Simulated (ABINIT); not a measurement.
## AlGaP2 (zincblende [001] superlattice) (P-4m2): changed settings of a GW run in ABINIT

A base run on AlGaP2 (zincblende [001] superlattice) (P-4m2), then changed inputs.

Main program and level: ABINIT 10.8.3; LDA and many-body steps on it, plane waves.

The structure was built from a prototype and need not be the compound's stable phase.

**1. The starting structure**

The structure is tetragonal, space group P-4m2 (No. 115). The conventional cell has a = 3.831 Å, b = 3.831 Å, c = 10.812 Å, α = 90.00°, β = 90.00°, γ = 90.00°. Nearest to Ga lie 4 P at 2.34 Å. P has 4 Ga at 2.34 Å nearest. P has 2 Ga at 2.34 Å and 2 Al at 2.35 Å nearest. Nearest to Al lie 4 P at 2.35 Å. Nearest to P lie 4 Al at 2.35 Å. It derives from GaP. Farther neighbours are not listed.

The structure was relaxed with LDA. The structure type comes from a generator and need not be one that this composition takes. The runs that relaxed it are not among those shown.

**2. Screening, 4×4×1 mesh, 132 bands, screening to 108.8 eV**

This step: ABINIT 10.8.3; RPA screening on LDA, plane waves, norm-conserving pseudopotentials.

The RPA dielectric matrix is built and inverted for each q.

run.abi

```
acell 3*1.0 Angstrom
rprim 
  3.830688026616 0.000000000000 0.000000000000
  0.000000000000 3.830688026616 0.000000000000
  0.000000000000 0.000000000000 10.811721954757
ntypat 3
znucl 31 15 13
natom 8
typat 1 2 1 2 3 2 3 2
xred 
  -0.000000000000 0.000000000000 0.063441387724
  0.500000000000 0.000000000000 0.187500000000
  0.500000000000 0.500000000000 0.311558612276
  -0.000000000000 0.500000000000 0.436103697688
  -0.000000000000 0.000000000000 0.561612115220
  0.500000000000 0.000000000000 0.687500000000
  0.500000000000 0.500000000000 0.813387884780
  -0.000000000000 0.500000000000 0.938896302312
pp_dirpath "pseudos"
pseudos "Ga.upf, P.upf, Al.upf"
ecut 45
ngkpt 4 4 1
nshiftk 1
shiftk 0 0 0
kptopt 1
chksymbreak 0
istwfk *1
occopt 1
irdwfk 1
optdriver 3
nband 132
ecuteps 4
inclvkb 2
awtr 1
symchi 1
indata_prefix "in"
outdata_prefix "out"
tmpdata_prefix "tmp"
```

Started as:

```bash
$ OMP_NUM_THREADS=1 mpirun -n 4 abinit run.abi > log
```

What it wrote:

```text
.Version 10.8.3 of ABINIT. v10.8.2 released Aug 2026.

 Symmetries : space group P-4 m 2 (#115); Bravais tP (primitive tetrag.)
[... echo of the input left out ...]
== DATASET  1 ==================================================================
-   mpi_nproc: 4, omp_nthreads: 1 (-1 if OMP is not activated)

--- !DatasetInfo
iteration_state: {dtset: 1, }
dimensions: {natom: 8, nkpt: 6, mband: 132, nsppol: 1, nspinor: 1, nspden: 1, mpw: 15521, }
cutoff_energies: {ecut:  45.0, pawecutdg:  -1.0, }
electrons: {nelect:   6.80000000E+01, charge:   0.00000000E+00, occopt:   1.00000000E+00, tsmear:   1.00000000E-02, }

 SCREENING: Calculation of the susceptibility and dielectric matrices

 Based on a program developped by R.W. Godby, V. Olevano, G. Onida, and L. Reining.
 Incorporated in ABINIT by V. Olevano, G.-M. Rignanese, and M. Torrent.
.Using double precision arithmetic ; gwpc =  8

[... cell and pseudopotentials left out ...]
--------------------------------------------------------------------------------

 ==== K-mesh for the wavefunctions ====
 Number of points in the irreducible wedge :     6
[... list of points left out ...]
 Together with  8 symmetry operations and time-reversal symmetry
 yields    16 points in the full Brillouin Zone.

 ==== Q-mesh for the screening function ====
 Number of points in the irreducible wedge :     6
[... list of points left out ...]
 Together with  8 symmetry operations and time-reversal symmetry
 yields    16 points in the full Brillouin Zone.

 setmesh: FFT mesh size selected  =    30x   30x   80
          total number of points  =        72000

 vcoul_init : cutoff-mode = AUXILIARY_FUNCTION
 q-points for optical limit:   1
     1)      0.000010    0.000020    0.000030

- screening: taking advantage of time-reversal symmetry
- Maximum band index for partially occupied states nbvw = 34
- Remaining bands to be divided among processors   nbcw = 98
- Number of bands treated by each node ~24

 Number of electrons calculated from density =   68.0000; Expected =   68.0000
 average of density, n =  0.063513
 r_s =    1.5548
 omega_plasma =   24.3101 [eV]

 calculating chi0 at frequencies [eV] :
  1    0.000000E+00    0.000000E+00
  2    0.000000E+00    2.431014E+01

--------------------------------------------------------------------------------
  q-point number  1        q = ( 0.000000, 0.000000, 0.000000) [r.l.u.]
--------------------------------------------------------------------------------
[... chi0 elements left out ...]
 For q-point:  0.000010 0.000020 0.000030
  dielectric constant =  11.7420
  dielectric constant without local fields =  13.1452

  Average fulfillment of the sum rule on Im[epsilon] for q-point    1 :     40.26  [%]
[... wings left out ...]
  q-point number  2        q = ( 0.250000, 0.000000, 0.000000) [r.l.u.]
--------------------------------------------------------------------------------
[... chi0 elements left out ...]
  Average fulfillment of the sum rule on Im[epsilon] for q-point    2 :     42.00  [%]

 [... 4 further q-points ...]
```

Elapsed: 2.8 min, on 4 MPI ranks of Intel Xeon Platinum 8488C (Sapphire Rapids), shared host; peak memory 2.8 GiB.

Numbers from this step:

| Quantity | Value |
| --- | --- |
| ε∞ with local fields, on this mesh, along the program's q direction | 11.74 |
| the same without local fields | 13.15 |
| plasma frequency | 24.31 eV |
| plane waves in the screening matrix | 423 |

Local fields lower ε∞ by 11 %. On a Γ-centred mesh this coarse the value itself is usually too large, while a short band sum pulls it down.

**3. Base**

The self-energy is evaluated for the states that the input lists, and the levels follow from it, in one-shot runs by the linearised quasiparticle equation.

This step: G0W0 on LDA, plane waves, norm-conserving pseudopotentials.

Changes to run.abi since step 2:

```diff
@@ -29,8 +29,17 @@
 irdwfk 1
-optdriver 3
+optdriver 4
 nband 132
+gwcalctyp 0
+ecutsigx 45
+symsigma 1
+nkptgw 2
+kptgw 
+  0.0000000000 0.0000000000 0.0000000000
+  0.5000000000 0.5000000000 0.0000000000
+bdgw 
+  33 36
+  33 36
 ecuteps 4
-inclvkb 2
-awtr 1
-symchi 1
+irdscr 1
+ppmodel 1
 indata_prefix "in"
```

What it wrote:

```text
.Version 10.8.3 of ABINIT. v10.8.2 released Aug 2026.

 Symmetries : space group P-4 m 2 (#115); Bravais tP (primitive tetrag.)
[... echo of the input left out ...]
== DATASET  1 ==================================================================
-   mpi_nproc: 4, omp_nthreads: 1 (-1 if OMP is not activated)

--- !DatasetInfo
iteration_state: {dtset: 1, }
dimensions: {natom: 8, nkpt: 6, mband: 132, nsppol: 1, nspinor: 1, nspden: 1, mpw: 15521, }
cutoff_energies: {ecut:  45.0, pawecutdg:  -1.0, }
electrons: {nelect:   6.80000000E+01, charge:   0.00000000E+00, occopt:   1.00000000E+00, tsmear:   1.00000000E-02, }

 SIGMA: Calculation of the GW corrections

 Based on a program developped by R.W. Godby, V. Olevano, G. Onida, and L. Reining.
 Incorporated in ABINIT by V. Olevano, G.-M. Rignanese, and M. Torrent.
.Using double precision arithmetic ; gwpc =  8

[... cell and pseudopotentials left out ...]
--------------------------------------------------------------------------------

 ==== K-mesh for the wavefunctions ====
 Number of points in the irreducible wedge :     6
[... list of points left out ...]
 Together with  8 symmetry operations and time-reversal symmetry
 yields    16 points in the full Brillouin Zone.

 ==== Q-mesh for screening function ====
 Number of points in the irreducible wedge :     6
[... list of points left out ...]
 Together with  8 symmetry operations and time-reversal symmetry
 yields    16 points in the full Brillouin Zone.

 vcoul_init : cutoff-mode = AUXILIARY_FUNCTION
 q-points for optical limit:   1
     1)      0.000010    0.000020    0.000030
 setmesh: FFT mesh size selected  =    48x   48x  128
          total number of points  =       294912

 Number of electrons calculated from density =   68.0000; Expected =   68.0000
 average of density, n =  0.063513
 r_s =    1.5548
 omega_plasma =   24.3101 [eV]

 === KS Band Gaps ===
  >>>> For spin  1
   Minimum direct gap =   1.3873 [eV], located at k-point      :   0.0000  0.0000  0.0000
   Fundamental gap    =   1.3699 [eV], Top of valence bands at :   0.0000  0.0000  0.0000
                                       Bottom of conduction at :   0.5000  0.5000  0.0000
 SIGMA fundamental parameters:
 PLASMON POLE MODEL  1
 number of plane-waves for SigmaX                15521
 number of plane-waves for SigmaC and W            423
 number of plane-waves for wavefunctions         15521
 number of bands                                   132
 number of independent spin polarizations            1
 number of spinorial components                      1
 number of k-points in IBZ                           6
 number of q-points in IBZ                           6
 number of symmetry operations                       8
 number of k-points in BZ                           16
 number of q-points in BZ                           16
 number of frequencies for dSigma/dE                 9
 frequency step for dSigma/dE [eV]                0.25
 number of omega for Sigma on real axis              0
 max omega for Sigma on real axis  [eV]           0.00
 zcut for avoiding poles [eV]                     0.10

 EPSILON^-1 parameters (SCR file):
 dimension of the eps^-1 matrix on file            423
 dimension of the eps^-1 matrix used               423
 number of plane-waves for wavefunctions         15521
 number of bands                                   132
 number of q-points in IBZ                           6
 number of frequencies                               2
 number of real frequencies                          1
 number of imag frequencies                          1

 matrix elements of self-energy operator (all in [eV])

 Perturbative Calculation

--- !SelfEnergy_ee
iteration_state: {dtset: 1, }
kpoint     : [   0.000,    0.000,    0.000, ]
spin       : 1
KS_gap     :    1.387
QP_gap     :    2.093
Delta_QP_KS:    0.706
data: !SigmaeeData |
     Band     E0 <VxcDFT>   SigX SigC(E0)      Z dSigC/dE  Sig(E)    E-E0       E
       33   4.829 -12.652 -14.729   1.795   0.777  -0.288 -12.871  -0.220   4.609
       34   4.829 -12.652 -14.729   1.795   0.777  -0.288 -12.871  -0.220   4.609
       35   6.216  -9.224  -5.205  -3.413   0.801  -0.248  -8.738   0.486   6.702
       36   6.706 -10.703  -6.440  -3.353   0.798  -0.254  -9.978   0.725   7.431

--- !SelfEnergy_ee
iteration_state: {dtset: 1, }
kpoint     : [   0.500,    0.500,    0.000, ]
spin       : 1
KS_gap     :    3.850
QP_gap     :    4.674
Delta_QP_KS:    0.824
data: !SigmaeeData |
     Band     E0 <VxcDFT>   SigX SigC(E0)      Z dSigC/dE  Sig(E)    E-E0       E
       33   2.349 -11.437 -14.336   2.464   0.767  -0.303 -11.770  -0.334   2.015
       34   2.349 -11.437 -14.336   2.464   0.767  -0.303 -11.770  -0.334   2.015
       35   6.199  -9.232  -5.271  -3.350   0.802  -0.247  -8.742   0.490   6.689
       36   6.246  -9.319  -5.351  -3.358   0.802  -0.247  -8.830   0.489   6.735

== END DATASET(S) ==============================================================
================================================================================

 -outvars: echo values of variables after computation  --------
           etotal      0.0000000000E+00
            nband         132
             nkpt           6
          spgroup         115
 [... the other variables as echoed above ...]

 Calculation completed.
```

The job ended after 19 s (4 MPI ranks; peak memory 1.8 GiB).

This step gave:

```yaml
g0w0_gap_on_the_points_computed: 2.08 eV
starting_gap_on_the_mesh: 1.370 eV
k_of_the_valence_top: 0, 0, 0
k_of_the_conduction_bottom: 0.5, 0.5, 0
z_at_the_valence_top: 0.777
z_at_the_conduction_bottom: 0.802
least_direct_g0w0_gap_on_the_computed_points: 2.093 eV
```

The gap on the mesh goes from 1.37 eV to 2.08 eV, a correction of +0.71 eV.

**4. Exchange cutoff**

Changes to run.abi since step 3:

```diff
@@ -32,3 +32,3 @@
 gwcalctyp 0
-ecutsigx 45
+ecutsigx 13.5
 symsigma 1
```

What it wrote:

```text
.Version 10.8.3 of ABINIT. v10.8.2 released Aug 2026.

 Symmetries : space group P-4 m 2 (#115); Bravais tP (primitive tetrag.)
[... echo of the input left out ...]
== DATASET  1 ==================================================================
-   mpi_nproc: 4, omp_nthreads: 1 (-1 if OMP is not activated)

--- !DatasetInfo
iteration_state: {dtset: 1, }
dimensions: {natom: 8, nkpt: 6, mband: 132, nsppol: 1, nspinor: 1, nspden: 1, mpw: 15521, }
cutoff_energies: {ecut:  45.0, pawecutdg:  -1.0, }
electrons: {nelect:   6.80000000E+01, charge:   0.00000000E+00, occopt:   1.00000000E+00, tsmear:   1.00000000E-02, }

 SIGMA: Calculation of the GW corrections

 Based on a program developped by R.W. Godby, V. Olevano, G. Onida, and L. Reining.
 Incorporated in ABINIT by V. Olevano, G.-M. Rignanese, and M. Torrent.
.Using double precision arithmetic ; gwpc =  8

[... cell and pseudopotentials left out ...]
--------------------------------------------------------------------------------

 ==== K-mesh for the wavefunctions ====
 Number of points in the irreducible wedge :     6
[... list of points left out ...]
 Together with  8 symmetry operations and time-reversal symmetry
 yields    16 points in the full Brillouin Zone.

 ==== Q-mesh for screening function ====
 Number of points in the irreducible wedge :     6
[... list of points left out ...]
 Together with  8 symmetry operations and time-reversal symmetry
 yields    16 points in the full Brillouin Zone.

 vcoul_init : cutoff-mode = AUXILIARY_FUNCTION
 q-points for optical limit:   1
     1)      0.000010    0.000020    0.000030
 setmesh: FFT mesh size selected  =    36x   36x   96
          total number of points  =       124416

 Number of electrons calculated from density =   68.0000; Expected =   68.0000
[...]
number of omega for Sigma on real axis              0
 max omega for Sigma on real axis  [eV]           0.00
 zcut for avoiding poles [eV]                     0.10

 EPSILON^-1 parameters (SCR file):
 dimension of the eps^-1 matrix on file            423
 dimension of the eps^-1 matrix used               423
 number of plane-waves for wavefunctions         15521
 number of bands                                   132
 number of q-points in IBZ                           6
 number of frequencies                               2
 number of real frequencies                          1
 number of imag frequencies                          1

 matrix elements of self-energy operator (all in [eV])

 Perturbative Calculation

--- !SelfEnergy_ee
iteration_state: {dtset: 1, }
kpoint     : [   0.000,    0.000,    0.000, ]
spin       : 1
KS_gap     :    1.387
QP_gap     :    2.051
Delta_QP_KS:    0.664
data: !SigmaeeData |
     Band     E0 <VxcDFT>   SigX SigC(E0)      Z dSigC/dE  Sig(E)    E-E0       E
       33   4.829 -12.652 -14.553   1.795   0.777  -0.288 -12.734  -0.082   4.746
       34   4.829 -12.652 -14.553   1.795   0.777  -0.288 -12.734  -0.082   4.746
       35   6.216  -9.224  -5.086  -3.413   0.801  -0.248  -8.642   0.581   6.798
[...]
--- !SelfEnergy_ee
iteration_state: {dtset: 1, }
kpoint     : [   0.500,    0.500,    0.000, ]
spin       : 1
KS_gap     :    3.850
QP_gap     :    4.702
Delta_QP_KS:    0.852
data: !SigmaeeData |
     Band     E0 <VxcDFT>   SigX SigC(E0)      Z dSigC/dE  Sig(E)    E-E0       E
[...]
35   6.199  -9.232  -5.157  -3.350   0.802  -0.247  -8.650   0.582   6.781
       36   6.246  -9.319  -5.214  -3.358   0.802  -0.247  -8.720   0.599   6.845

== END DATASET(S) ==============================================================
================================================================================

 -outvars: echo values of variables after computation  --------
           etotal      0.0000000000E+00
            nband         132
             nkpt           6
          spgroup         115
 [... the other variables as echoed above ...]

 Calculation completed.
```

Elapsed: 19 s, on 4 MPI ranks; peak memory 1.8 GiB.

Numbers from this step:

```yaml
g0w0_gap_on_the_points_computed: 2.035 eV
starting_gap_on_the_mesh: 1.370 eV
k_of_the_valence_top: 0, 0, 0
k_of_the_conduction_bottom: 0.5, 0.5, 0
z_at_the_valence_top: 0.777
z_at_the_conduction_bottom: 0.802
least_direct_g0w0_gap_on_the_computed_points: 2.052 eV
```

**5. Scissors in G**

Changes to run.abi since step 4:

```diff
@@ -32,3 +32,3 @@
 gwcalctyp 0
-ecutsigx 13.5
+ecutsigx 45
 symsigma 1
@@ -44,2 +44,3 @@
 ppmodel 1
+mbpt_sciss 0.5 eV
 indata_prefix "in"
```

What it wrote:

```text
.Version 10.8.3 of ABINIT. v10.8.2 released Aug 2026.

 Symmetries : space group P-4 m 2 (#115); Bravais tP (primitive tetrag.)
[... echo of the input left out ...]
== DATASET  1 ==================================================================
-   mpi_nproc: 4, omp_nthreads: 1 (-1 if OMP is not activated)

--- !DatasetInfo
iteration_state: {dtset: 1, }
dimensions: {natom: 8, nkpt: 6, mband: 132, nsppol: 1, nspinor: 1, nspden: 1, mpw: 15521, }
cutoff_energies: {ecut:  45.0, pawecutdg:  -1.0, }
electrons: {nelect:   6.80000000E+01, charge:   0.00000000E+00, occopt:   1.00000000E+00, tsmear:   1.00000000E-02, }

 SIGMA: Calculation of the GW corrections

 Based on a program developped by R.W. Godby, V. Olevano, G. Onida, and L. Reining.
 Incorporated in ABINIT by V. Olevano, G.-M. Rignanese, and M. Torrent.
.Using double precision arithmetic ; gwpc =  8

[... cell and pseudopotentials left out ...]
--------------------------------------------------------------------------------

 ==== K-mesh for the wavefunctions ====
 Number of points in the irreducible wedge :     6
[... list of points left out ...]
 Together with  8 symmetry operations and time-reversal symmetry
 yields    16 points in the full Brillouin Zone.

 ==== Q-mesh for screening function ====
 Number of points in the irreducible wedge :     6
[... list of points left out ...]
 Together with  8 symmetry operations and time-reversal symmetry
 yields    16 points in the full Brillouin Zone.

 vcoul_init : cutoff-mode = AUXILIARY_FUNCTION
 q-points for optical limit:   1
     1)      0.000010    0.000020    0.000030
 setmesh: FFT mesh size selected  =    48x   48x  128
          total number of points  =       294912

 Number of electrons calculated from density =   68.0000; Expected =   68.0000
[...]
max omega for Sigma on real axis  [eV]           0.00
 zcut for avoiding poles [eV]                     0.10
 scissor energy [eV]                              0.50

 EPSILON^-1 parameters (SCR file):
 dimension of the eps^-1 matrix on file            423
 dimension of the eps^-1 matrix used               423
 number of plane-waves for wavefunctions         15521
 number of bands                                   132
 number of q-points in IBZ                           6
 number of frequencies                               2
 number of real frequencies                          1
 number of imag frequencies                          1

 matrix elements of self-energy operator (all in [eV])

 Perturbative Calculation

--- !SelfEnergy_ee
iteration_state: {dtset: 1, }
kpoint     : [   0.000,    0.000,    0.000, ]
spin       : 1
KS_gap     :    1.387
QP_gap     :    2.146
Delta_QP_KS:    0.759
data: !SigmaeeData |
     Band     E0 <VxcDFT>   SigX SigC(E0)      Z dSigC/dE  Sig(E)    E-E0       E
       33   4.829 -12.652 -14.729   1.834   0.778  -0.285 -12.841  -0.190   4.639
       34   4.829 -12.652 -14.729   1.834   0.778  -0.285 -12.841  -0.190   4.639
       35   6.216  -9.224  -5.205  -3.433   0.802  -0.247  -8.655   0.569   6.785
[...]
--- !SelfEnergy_ee
iteration_state: {dtset: 1, }
kpoint     : [   0.500,    0.500,    0.000, ]
spin       : 1
KS_gap     :    3.850
QP_gap     :    4.732
Delta_QP_KS:    0.882
data: !SigmaeeData |
     Band     E0 <VxcDFT>   SigX SigC(E0)      Z dSigC/dE  Sig(E)    E-E0       E
[...]
35   6.199  -9.232  -5.271  -3.370   0.803  -0.246  -8.660   0.573   6.772
       36   6.246  -9.319  -5.351  -3.378   0.803  -0.246  -8.747   0.572   6.818

== END DATASET(S) ==============================================================
================================================================================

 -outvars: echo values of variables after computation  --------
           etotal      0.0000000000E+00
            nband         132
             nkpt           6
          spgroup         115
 [... the other variables as echoed above ...]

 Calculation completed.
```

The job ended after 20 s (4 MPI ranks; peak memory 1.8 GiB; 79 s of CPU time).

Numbers from this step:

* G0W0 gap on the points computed: 2.133 eV
* starting gap on the mesh: 1.370 eV
* k of the valence top: 0, 0, 0
* k of the conduction bottom: 0.5, 0.5, 0
* Z at the valence top: 0.778
* Z at the conduction bottom: 0.803
* least direct G0W0 gap on the computed points: 2.146 eV

(Part 1 of 2 ends here.)

[Paths, hosts, dates, memory and timing lines, banners, echoed tables and standing remarks are left out of the program output.]

[Logs are printed without paths, hosts, clocks, repeated set-up lines and the standing remarks that a program may print on its own settings, such as how far it seeks lower states.]

[Runs of the session that timed out or met a known fault of the program may be left out.]

[Hosts, paths, dates, database ids (printed as entryN), source tags and the programs' standing remarks are cut or masked in the printed files.]

[G0W0 gaps are taken among the corrected bands and points alone; a level outside them can change the order at an edge.]

[Where the unnamed code stands beside ABINIT at settings called matched, ABINIT's density can come from a denser mesh and the files from another edition; pairs whose starting gaps differed by over 0.03 eV were left out, so agreement reads better than it is.]
